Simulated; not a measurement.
# V(100) / 5 layers MgO / V(100): current against voltage, part 2 of 2

How much leaks through the barrier in V(100) / 5 layers MgO / V(100)?

unnamed code; plane-wave DFT, PBE+D3(BJ), PAW files; relaxation of a short slab with its lowest layers held; PAW set soft_1 (the session's first sound run).

So far. Step 2 (Relaxation of a short slab): The largest force component on a free atom ends at 0.021 eV/Å, under the tolerance of 0.03, after 7 steps.

### 3. Current against voltage

Bulk layers are now laid under and over the relaxed middle, so that the leads repeat exactly. The density is solved on a 6×6 mesh with one point along the slab's normal, since vacuum closes the cell; the transmission takes a finer 18×18 mesh, because tunnelling weighs small parts of the zone. The current is taken at 300 K, and the energy step of 0.036 eV resolves that Fermi function; the density is filled with the wider smearing of 0.1 eV, which the coarser mesh needs. The outer part of each lead acts as a reservoir.

This step: plane-wave DFT, PBE, PAW files; density and current solved under bias between two reservoirs (Landauer), middle relaxed in a short slab, bulk layers laid on; PAW set soft_1.

System of this step: V(100) / 5 layers MgO / V(100). The cell holds 41 atoms: 31 V, 5 O and 5 Mg. Its edges and angles: a = 3.026 Å, b = 3.026 Å, c = 69.719 Å, α = 90.0°, β = 90.0°, γ = 90.0°. It derives from MgO and V. Regions: left lead, 16 atoms (16 V); barrier, 10 atoms (5 O and 5 Mg); right lead, 15 atoms (15 V). Vacuum lies along c.

input.yaml

```yaml
crystal:
  lattice:
    - [3.026, 0.0, 0.0]
    - [0.0, 3.026, 0.0]
    - [0.0, 0.0, 69.7191940611]
  atoms:
    - { symbol: V, position: [0.5, 0.5, 0.100402767] }
    - { symbol: V, position: [0.0, 0.0, 0.122104108] }
    - { symbol: V, position: [0.5, 0.5, 0.1438054489] }
    - { symbol: V, position: [0.0, 0.0, 0.1655067899] }
    - { symbol: V, position: [0.5, 0.5, 0.1872081308] }
    - { symbol: V, position: [0.0, 0.0, 0.2089094717] }
    - { symbol: V, position: [0.5, 0.5, 0.2306108127] }
    - { symbol: V, position: [0.0, 0.0, 0.2523121536] }
    - { symbol: V, position: [0.5, 0.5, 0.2740134945] }
    - { symbol: V, position: [0.0, 0.0, 0.2957148355] }
    - { symbol: V, position: [0.5, 0.5, 0.3174161764] }
    - { symbol: V, position: [0.0, 0.0, 0.3391175173] }
    - { symbol: V, position: [0.5, 0.5, 0.3608188583] }
    - { symbol: V, position: [0.0, 0.0, 0.3825201992] }
    - { symbol: V, position: [0.5, 0.5, 0.4038886406] }
    - { symbol: V, position: [0.0, 0.0, 0.422096967] }
    - { symbol: O, position: [0.0, 0.0, 0.4515150553] }
    - { symbol: Mg, position: [0.5, 0.5, 0.4504451857] }
    - { symbol: O, position: [0.5, 0.5, 0.480802054] }
    - { symbol: Mg, position: [0.0, 0.0, 0.480996406] }
    - { symbol: O, position: [0.0, 0.0, 0.5107615464] }
    - { symbol: Mg, position: [0.5, 0.5, 0.5107609778] }
    - { symbol: O, position: [0.5, 0.5, 0.5407336243] }
    - { symbol: Mg, position: [0.0, 0.0, 0.5405357574] }
    - { symbol: O, position: [0.0, 0.0, 0.5700605631] }
    - { symbol: Mg, position: [0.5, 0.5, 0.5711111797] }
    - { symbol: V, position: [0.0, 0.0, 0.599384993] }
    - { symbol: V, position: [0.5, 0.5, 0.6174798008] }
    - { symbol: V, position: [0.0, 0.0, 0.6391811417] }
    - { symbol: V, position: [0.5, 0.5, 0.6608824827] }
    - { symbol: V, position: [0.0, 0.0, 0.6825838236] }
    - { symbol: V, position: [0.5, 0.5, 0.7042851645] }
    - { symbol: V, position: [0.0, 0.0, 0.7259865055] }
    - { symbol: V, position: [0.5, 0.5, 0.7476878464] }
    - { symbol: V, position: [0.0, 0.0, 0.7693891873] }
    - { symbol: V, position: [0.5, 0.5, 0.7910905283] }
    - { symbol: V, position: [0.0, 0.0, 0.8127918692] }
    - { symbol: V, position: [0.5, 0.5, 0.8344932101] }
    - { symbol: V, position: [0.0, 0.0, 0.8561945511] }
    - { symbol: V, position: [0.5, 0.5, 0.877895892] }
    - { symbol: V, position: [0.0, 0.0, 0.899597233] }
kpoints:
  mp_grid: { grid: [6, 6, 1] }
hamiltonian:
  xc: pbe
  pseudopotentials: { kind: paw, paw: { folder: soft_1 } }
scf:
  occupations: { method: fermi_dirac, width: 0.1 }
  max_iter: 80
output:
  current_voltage:
    leads: [[5, 7], [34, 36]]
    bias: [0.25, 0.5, 1.0]
    kmesh: [18, 18]
    de: 0.036
    electrode_ends: [15, 26]
  write_potential: true
  write_density: true
  volumetric_format: npy
  elf: true
```

Command:

```sh
$ dft run input.yaml --threads 4 --pin off --max-ram 15360MiB --backend cpu --events-out ev --progress --plain --runs-dir out
```

Numbers of over 12 decimals in the logs are rounded to 6 here.

The program printed:

```text
[...]
Crystal: 41 atoms, lattice volume = 638.396 Å³
Basis set: ecut = 420 eV, 12297 PW (Γ)
Bands: 290, of which v1, the nominal top of the filled ones, is band 242 counted from 1 (241 counted from 0)
Symmetry: 8 space group operations
[...]
k-points: 10 of 36
[...]
SCF iter   1: F=—  HF=-102778.555849 eV  |F-HF|=—  |Δ(HF+E_count)|=         —  Δρ=1.12e-1  dr2=1.47e3  ethr=3.10e-3  ⟨swp⟩=8.6  Hψ=13255  notcnv=0
[...]
SCF iter  17: F=-102751.403644 eV  HF=-102751.403644 eV  |F-HF|=2.29e-8  |Δ(HF+E_count)|=   6.48e-8  Δρ=1.21e-6  dr2=4.07e-8  ethr=2.07e-11  ⟨swp⟩=21.8  Hψ=14810  notcnv=0
SCF 1 converged in 17 iterations: F = -102751.403644 eV  dr2 = 4.07e-8
[...]
bias +0 V, iteration  1: dr2 3.37e-1 eV, mean Fermi level 11.9483 eV
bias +0 V, iteration  2: dr2 3.70e-3 eV, mean Fermi level 11.9494 eV
bias +0 V, iteration  3: dr2 9.38e-4 eV, mean Fermi level 11.9476 eV
bias +0 V, iteration  4: dr2 8.81e-5 eV, mean Fermi level 11.9484 eV
bias +0 V, iteration  5: dr2 3.18e-5 eV, mean Fermi level 11.9486 eV
bias +0 V, iteration  6: dr2 3.05e-5 eV, mean Fermi level 11.9485 eV
bias +0 V, iteration  7: dr2 4.73e-6 eV, mean Fermi level 11.9485 eV
bias +0 V, iteration  8: dr2 1.35e-7 eV, mean Fermi level 11.9485 eV
bias +0 V, iteration  9: dr2 1.82e-8 eV, mean Fermi level 11.9486 eV
bias +0.25 V, iteration  1: dr2 9.76e2 eV, mean Fermi level 11.9517 eV
bias +0.25 V, iteration  2: dr2 2.21e2 eV, mean Fermi level 11.9460 eV
bias +0.25 V, iteration  3: dr2 2.95e0 eV, mean Fermi level 11.9456 eV
bias +0.25 V, iteration  4: dr2 1.59e-2 eV, mean Fermi level 11.9460 eV
bias +0.25 V, iteration  5: dr2 2.44e-4 eV, mean Fermi level 11.9460 eV
bias +0.25 V, iteration  6: dr2 3.88e-5 eV, mean Fermi level 11.9459 eV
bias +0.25 V, iteration  7: dr2 6.38e-6 eV, mean Fermi level 11.9459 eV
bias +0.25 V, iteration  8: dr2 2.12e-6 eV, mean Fermi level 11.9458 eV
bias +0.25 V, iteration  9: dr2 3.31e-7 eV, mean Fermi level 11.9458 eV
bias +0.25 V, iteration 10: dr2 4.48e-8 eV, mean Fermi level 11.9458 eV
bias +0.5 V, iteration  1: dr2 6.28e-6 eV, mean Fermi level 11.9431 eV
bias +0.5 V, iteration  2: dr2 4.57e-7 eV, mean Fermi level 11.9431 eV
bias +0.5 V, iteration  3: dr2 8.22e-8 eV, mean Fermi level 11.9431 eV
bias +1 V, iteration  1: dr2 6.95e-5 eV, mean Fermi level 11.9376 eV
bias +1 V, iteration  2: dr2 7.17e-6 eV, mean Fermi level 11.9376 eV
bias +1 V, iteration  3: dr2 5.52e-7 eV, mean Fermi level 11.9376 eV
bias +1 V, iteration  4: dr2 6.07e-7 eV, mean Fermi level 11.9375 eV
bias +1 V, iteration  5: dr2 2.22e-7 eV, mean Fermi level 11.9375 eV
bias +1 V, iteration  6: dr2 4.20e-8 eV, mean Fermi level 11.9375 eV
transmission: 244 of 2420 steps passed
transmission: 484 of 2420 steps passed
[...]
transmission: 2420 of 2420 steps passed
[...]
SCF converged after 17 iterations
Free energy (F): -102751.403644 eV
[...]
Internal energy: -102749.696773 eV  (E = F + TS)
E sigma→0 (E₀):  -102750.550208 eV
Entropy (-TS):   -1.706870 eV (-41.631 meV/atom)
Fermi energy:    11.943954 eV
[...]
--- Band table (eV; the first three rows and the last of 10) ---
  k-point 0: bands = [... 238 lower, 12.3576, 12.3606, 12.3869, 12.3869, 12.4064, 12.4064, 12.4273, 12.4379, ... 44 higher]
  k-point 1: bands = [... 238 lower, 12.1816, 12.1951, 12.2085, 12.2747, 12.2760, 12.2789, 12.3009, 12.3819, ... 44 higher]
  k-point 2: bands = [... 238 lower, 12.0494, 12.0569, 12.1090, 12.1586, 12.1643, 12.1870, 12.1897, 12.2091, ... 44 higher]
  k-point 9: bands = [... 238 lower, 11.6845, 11.7980, 11.7980, 12.1248, 12.1248, 12.2266, 12.2266, 12.6233, ... 44 higher]
--- Current–voltage curve ---
  leads      : [5, 7] from 7.00 to 26.67 and [34, 36] from 43.05 to 62.72 Å, reservoirs outside 19.52 and 50.20
  electrodes : end at 29.43 and 41.79 Å
  density    : 521 bands, filled at a thermal energy of 1.000e-1 eV; current at 300 K
  bias (V)   current (A)   every other point   every other energy   edges, levels   drop (V)   electrons moved   misfit (meV)   iterations
        +0      0.0000e0            0.0000e0             0.0000e0        0.0000e0     +0.000            0.00e0           35.8   9
     +0.25    7.2185e-11          6.9192e-11           7.1972e-11      4.8999e-10     +0.250           1.68e-3           36.0   10
      +0.5    2.1056e-10          1.4230e-10           2.0835e-10      1.2789e-10     +0.500           3.35e-3           36.1   3
        +1    2.1433e-10          2.7072e-10           2.1471e-10       2.3347e-8     +1.000           6.71e-3           36.2   6
  At 0 V the conductance is 3.3599e-10 S, 3.6693e9 S/m².
```

Wall time 32 min (4 threads of Arm Neoverse V2, shared host); peak memory 7.7 GiB; 2 h of CPU time.

This run has no spin polarisation although its electron count is odd.

This step gave:

```yaml
free_energy: -102751.4036 eV
energy_at_zero_smearing: -102750.5502 eV
fermi_energy: 11.94 eV
conductance_at_0_v: 3.67e9 S/m²
conductance_at_0_v_per_cell: 4.34e-6 G₀
current_at_0p25_v: 7.22e-11 A
voltage_drop_at_0p25_v: 0.2500 V
current_at_0p5_v: 2.11e-10 A
voltage_drop_at_0p5_v: 0.4999 V
current_at_1_v: 2.14e-10 A
voltage_drop_at_1_v: 0.9997 V
cell_area: 9.157 Å²
i_v_at_the_lowest_positive_bias_per_cell: 3.73e-6 G₀
```

Cell area 9.157 Å². Current through one cell, I against bias:

```csv
bias (V),"current through one cell, I (pA)"
0.000,0
0.250,72.2
0.500,211
1.000,214
```

Curves for up to five of the biases; the window between the two Fermi levels is ±V/2. Table of transmission per spin, zone mean by energy, zero at the mean Fermi level; read off at these points:

```csv
energy (eV),0 V,0.25 V,0.5 V,1 V
-0.792,-,-,-,2.4e-6
-0.720,-,-,-,3.8e-6
-0.648,-,-,-,3.6e-6
-0.612,-,-,-,2.9e-6
-0.540,-,-,5.9e-6,1.9e-6
-0.468,-,-,5.6e-6,2.5e-6
-0.396,-,4.9e-6,4.5e-6,4.0e-6
-0.360,-,4.7e-6,3.7e-6,3.7e-6
-0.288,7.4e-6,7.8e-6,2.6e-6,3.1e-6
-0.252,1.0e-5,4.1e-6,3.6e-6,2.8e-6
-0.216,6.9e-6,4.0e-6,2.4e-6,2.8e-6
-0.144,5.4e-6,4.3e-6,2.9e-6,2.5e-6
-0.108,4.8e-6,4.4e-6,3.2e-6,2.5e-6
-0.036,3.7e-6,4.0e-6,3.2e-6,3.7e-6
0.000,3.6e-6,3.7e-6,4.0e-6,4.0e-6
0.036,4.5e-6,3.4e-6,3.7e-6,1.6e-6
0.072,5.7e-6,3.4e-6,3.6e-6,1.4e-6
0.108,4.8e-6,3.2e-6,3.3e-6,1.5e-6
0.144,4.3e-6,3.0e-6,3.6e-6,1.8e-6
0.216,4.9e-6,3.3e-6,1.1e-5,1.5e-6
0.288,1.2e-5,4.2e-6,4.0e-6,1.6e-6
0.360,-,1.4e-5,2.2e-6,1.4e-6
0.396,-,4.3e-6,2.0e-6,1.2e-6
0.468,-,-,3.5e-6,1.6e-6
0.540,-,-,8.6e-6,1.2e-5
0.612,-,-,-,1.8e-5
0.648,-,-,-,1.8e-5
0.720,-,-,-,2.9e-5
0.792,-,-,-,8.8e-5
```

Open channels of the leads at 0 V, zone mean against energy, zero at the Fermi level:

```csv
energy (eV),channels left,channels right
-0.288,2.77,2.77
-0.252,2.98,2.98
-0.216,2.90,2.95
-0.180,2.82,2.82
-0.144,2.79,2.80
-0.108,2.77,2.73
-0.072,2.61,2.61
-0.036,2.50,2.50
0.000,2.44,2.44
0.036,2.39,2.42
0.072,2.33,2.33
0.108,2.19,2.22
0.144,2.10,2.10
0.180,2.05,2.05
0.216,1.98,2.01
0.252,1.84,1.84
0.288,1.71,1.71
```

Table of Hartree potential energy less that at 0 V, planar mean by z:

```csv
z (Å),0.25 V (eV),0.5 V (eV),1 V (eV)
2.5,0.0634,0.127,0.255
5.0,0.120,0.240,0.480
7.5,0.122,0.244,0.489
10.0,0.122,0.245,0.489
12.5,0.122,0.245,0.489
15.0,0.122,0.245,0.489
17.5,0.122,0.244,0.487
20.0,0.122,0.245,0.489
22.5,0.122,0.244,0.489
25.0,0.122,0.245,0.489
27.5,0.122,0.244,0.487
30.0,0.121,0.243,0.486
32.5,0.0735,0.147,0.294
35.0,0.0103,0.0205,0.0405
37.5,-0.0505,-0.101,-0.203
40.0,-0.107,-0.215,-0.429
42.5,-0.128,-0.256,-0.511
45.0,-0.128,-0.256,-0.512
47.5,-0.128,-0.255,-0.511
50.0,-0.128,-0.255,-0.511
52.5,-0.128,-0.256,-0.511
55.0,-0.128,-0.256,-0.511
57.5,-0.128,-0.255,-0.511
60.0,-0.128,-0.255,-0.511
62.5,-0.127,-0.255,-0.510
65.0,-0.121,-0.242,-0.484
67.5,-0.0607,-0.122,-0.242
```

ELF in the ca plane at fractional y = 0.000, with atoms of V and O and Mg within 0.2 Å of it. It is the smooth field of the valence electrons, not physical close to the nuclei.

Ten even steps from '0' (0.03) to '9' (0.81), each cell a mean:
```
13230698798032322997981688623337885143168862
01210489995002101799950255325523542255235532
00000146641000000256421112356631113565421124
00000000100000000000012345665555456655654456
00000012220000000122211223565553235655542245
00000268873000001588740122236521222466322223
03320599997023312899971477524425774254147751
12131696598131222984882688723237886133168872
```
Columns run along c (16.0 Å, from fractional 0.47 to 0.70 of the cell), rows up along a (3.0 Å). Atoms in or near the plane, at fractional coordinates: Mg at (0.48, 0.00), O at (0.51, 0.00), Mg at (0.54, 0.00), O at (0.57, 0.00), V at (0.60, 0.00), V at (0.64, 0.00), V at (0.68, 0.00).

Electrostatic potential energy in the ca plane at fractional y = 0.000, with atoms of V and O and Mg within 0.2 Å of it. With pseudopotentials it is smooth inside the atoms' cores, unlike the true potential.

Ten even steps from '0' (-52 eV) to '9' (13 eV), each cell a mean:
```
33479985333699733347843488500279633697200588
44699997545899964468987899855789977998746899
88999999889999998899999999998999999999989999
99999999999999999999999999999999999999999999
99999999999999999999999999999999999999999999
66899998767999986689999999887899999999878999
33589996334799843358964689721489845898412799
33379984343599733337842378400179522597100487
```
Columns run along c (16.0 Å, from fractional 0.34 to 0.57 of the cell; values clipped at the 3rd and 97th percentile), rows up along a (3.0 Å). Atoms in or near the plane, at fractional coordinates: V at (0.34, 0.00), V at (0.38, 0.00), V at (0.42, 0.00), O at (0.45, 0.00), Mg at (0.48, 0.00), O at (0.51, 0.00), Mg at (0.54, 0.00).

Valence density in the ca plane at fractional y = 0.000, with atoms of V and O and Mg within 0.2 Å of it. It is the smooth field of the valence electrons, not physical close to the nuclei.

Values in e/Å³, 5 rows by 16 columns, each cell a mean:
```
 6  0  1  6  0  2  5  1  3  1  6  1  3  1  7  1
 0  0  0  0  0  0  0  0  0  0  0  0  0  0  0  0
 0  0  0  0  0  0  0  0  0  0  0  0  0  0  0  0
 1  0  0  1  0  1  1  0  1  0  0  0  1  0  0  0
 9  0  1  9  1  4  8  2  4  2 11  1  5  1 13  1
```
Columns run along c (16.0 Å, from fractional 0.34 to 0.57 of the cell), rows up along a (3.0 Å). Atoms in or near the plane, at fractional coordinates: V at (0.34, 0.00), V at (0.38, 0.00), V at (0.42, 0.00), O at (0.45, 0.00), Mg at (0.48, 0.00), O at (0.51, 0.00), Mg at (0.54, 0.00).

The biased cycles converged, and the potential of a lead differs from one period to the next by at most 36 meV, within some hundredths of an eV as wanted.

By hand: at 1 V the transmission averages 2.4e-6 per spin between −V/2 and V/2, so I ≈ G0 T V = 7.748×10⁻⁵ S × 2.4e-6 × 1 V = 1.9e-10 A, against 2.1e-10 A from the program's sum. The plain mean is rough: it gives the window sharp edges and knows nothing of levels between the steps.

### 4. Slope of the curve

This step: plane-wave DFT, PBE, PAW files; density and current solved under bias between two reservoirs (Landauer), differences of the sweep; PAW set soft_1.

dI/dV by differences against bias:

```csv
bias (V),dI/dV by differences (G0 a cell)
0.125,3.7e-6
0.375,7.1e-6
0.750,9.7e-8
```

### 5. Outcome

- conductance at 0 V: 3.7e9 S/m²
- current density at 0.25 V: 7.88e8 A/m²
- current density at 0.5 V: 2.30e9 A/m²
- current density at 1 V: 2.34e9 A/m²
- voltage drop at 1 V: 1.000 V

In words: The junction passes 2.3e9 A/m² at 1 V and has a conductance of 3.7e9 S/m² at 0 V. With 4.3e-6 G0 per surface cell the junction is in the tunnelling regime. 100.0 % of the bias falls between the cuts in the two leads at 1 V, the rest at the reservoirs. I/V changes by a factor of 0.74 from 0.25 to 1 V: the curve is uneven. The program's estimate of what unresolved edges and levels may hide is 109 times the current at worst; it passes a fifth at 0.25, 0.5 and 1 V, so those currents, and ratios taken from them, are uncertain by as much. On every other k-point the current differs by up to 32 % (at 0.5 V), so the mesh isn't converged. A semilocal functional makes the barrier's gap too small, which is expected to leave the current too high. The MgO is strained by 1.6 % in plane.

[Logs are printed without paths, hosts, clocks, repeated set-up lines and the standing remarks that a program may print on its own settings, such as how far it seeks lower states.]

[Hosts, paths, dates, database ids (printed as entryN), source tags and the programs' standing remarks are cut or masked in the printed files.]
